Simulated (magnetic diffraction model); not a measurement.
**Solving a magnetic structure from powder neutron data: CrGe2BiO7**

Space group C2 (no. 5), a = 6.7120 Å, b = 8.9360 Å, c = 9.8870 Å, β = 100.02°.

```csv
site,atom,x,y,z
4c,Bi,0.5082,0.1972,0.2552
4c,Ge,0.7710,0.0026,0.5535
4c,Ge,0.2274,0.0084,0.9533
4c,Cr,0.5035,0.8128,0.2446
4c,O,0.7762,0.1584,0.6480
4c,O,0.2272,0.8368,0.8503
4c,O,0.5994,0.0043,0.3992
4c,O,0.4099,0.9964,0.1098
2b,O,1/2,0.4431,1/2
2a,O,1/2,0.4990,0
4c,O,0.7523,0.8383,0.6524
4c,O,0.2461,0.1689,0.8557
```

This is a made-up structure (elements placed in a structure type, unrelaxed), so the numbers test the method and describe no known phase.

Only Cr is taken to order (form factors of Cr3+); orders and moment sizes are assumed, and not adapted to the symmetry. Radiation: neutrons of λ = 2.36 Å, 8° to 45°; isotropic B of 0.3 Å² (Bi), 0.34 Å² (Ge), 0.42 Å² (Cr) and 0.48 Å² (O). Simulated constant-wavelength pattern: nuclear and magnetic terms add, the magnetic one as |2.695 fm × Σ f S⊥ exp(2πi Q·r) exp(−B s²)|², summed over all Q at one angle with the factor 1/(sin²θ cos θ). For collinear order S is the moment m, which repeats by lattice and centring translations R with the sign exp(−2πi k·R). Free-ion form factors, Sears's scattering lengths of 1992, no absorption; a label names one of the reflections at its angle. The strongest nuclear line in the range is 100, and lines under 0.2 are left out.

Above the ordering temperature:

| 2θ (°) | index | I |
| --- | --- | --- |
| 25.66 | (1 1 0) | 12.1 |
| 28.06 | (0 0 2) | 0.8 |
| 30.63 | (0 2 0) | 13.8 |
| 31.02 | (1 1 1) | 0.4 |
| 33.79 | (0 2 1) | 0.3 |
| 35.51 | (1 1 -2) | 5.2 |
| 41.08 | (1 1 2) | 53.1 |
| 41.84 | (2 0 0) | 11.7 |
| 42.01 | (0 2 2) | 100.0 |

Below it (cell unchanged):

| 2θ (°) | I |
| --- | --- |
| 25.66 | 19.5 |
| 28.06 | 0.9 |
| 30.63 | 16.3 |
| 31.02 | 0.4 |
| 33.79 | 0.3 |
| 35.51 | 6.5 |
| 41.08 | 54.3 |
| 41.84 | 12.8 |
| 42.01 | 101.2 |

**Question.** Find the propagation vector, then choose among these models:
A. collinear moments along [001], 2.34 μB on Cr; signs + at (0.5035, 0.8128, 0.2446), + at (0.4965, 0.8128, 0.7554)
B. collinear moments along [010], 2.34 μB on Cr; signs + at (0.5035, 0.8128, 0.2446), − at (0.4965, 0.8128, 0.7554)
C. collinear moments along [010], 2.34 μB on Cr; signs + at (0.5035, 0.8128, 0.2446), + at (0.4965, 0.8128, 0.7554)
D. collinear moments along [001], 2.34 μB on Cr; signs + at (0.5035, 0.8128, 0.2446), − at (0.4965, 0.8128, 0.7554)

No line moves, and magnetic intensity falls on nuclear lines such as the one at 25.66°, so the magnetic cell equals the chemical primitive cell: k = 0.

Magnetic intensity, observed (below minus above) and for each model:

| 2θ (°) | index | observed | A | B | C | D |
| --- | --- | --- | --- | --- | --- | --- |
| 13.92 | (0 0 1) | <0.2 | <0.2 | 13.9 | <0.2 | 0.4 |
| 25.66 | (1 1 0) | 7.4 | 7.4 | <0.2 | 4.8 | <0.2 |
| 27.49 | (1 1 -1) | <0.2 | <0.2 | 4.3 | <0.2 | 4.7 |
| 28.06 | (0 0 2) | 0.1 | 0.1 | <0.2 | 3.0 | <0.2 |
| 30.63 | (0 2 0) | 2.4 | 2.4 | <0.2 | <0.2 | <0.2 |
| 31.02 | (1 1 1) | <0.2 | <0.2 | 3.6 | <0.2 | 3.8 |
| 33.79 | (0 2 1) | <0.2 | <0.2 | 0.7 | <0.2 | 3.2 |
| 35.51 | (1 1 -2) | 1.3 | 1.3 | <0.2 | 2.7 | <0.2 |

Model A matches.

The absence at (0 0 1) is telling: the sublattices cancel there.

The structure used: k = (0 0 0), collinear moments along [001], 2.34 μB on Cr; signs + at (0.5035, 0.8128, 0.2446), + at (0.4965, 0.8128, 0.7554).

[Logs are printed without paths, hosts, clocks, repeated set-up lines and the standing remarks that a program may print on its own settings, such as how far it seeks lower states.]
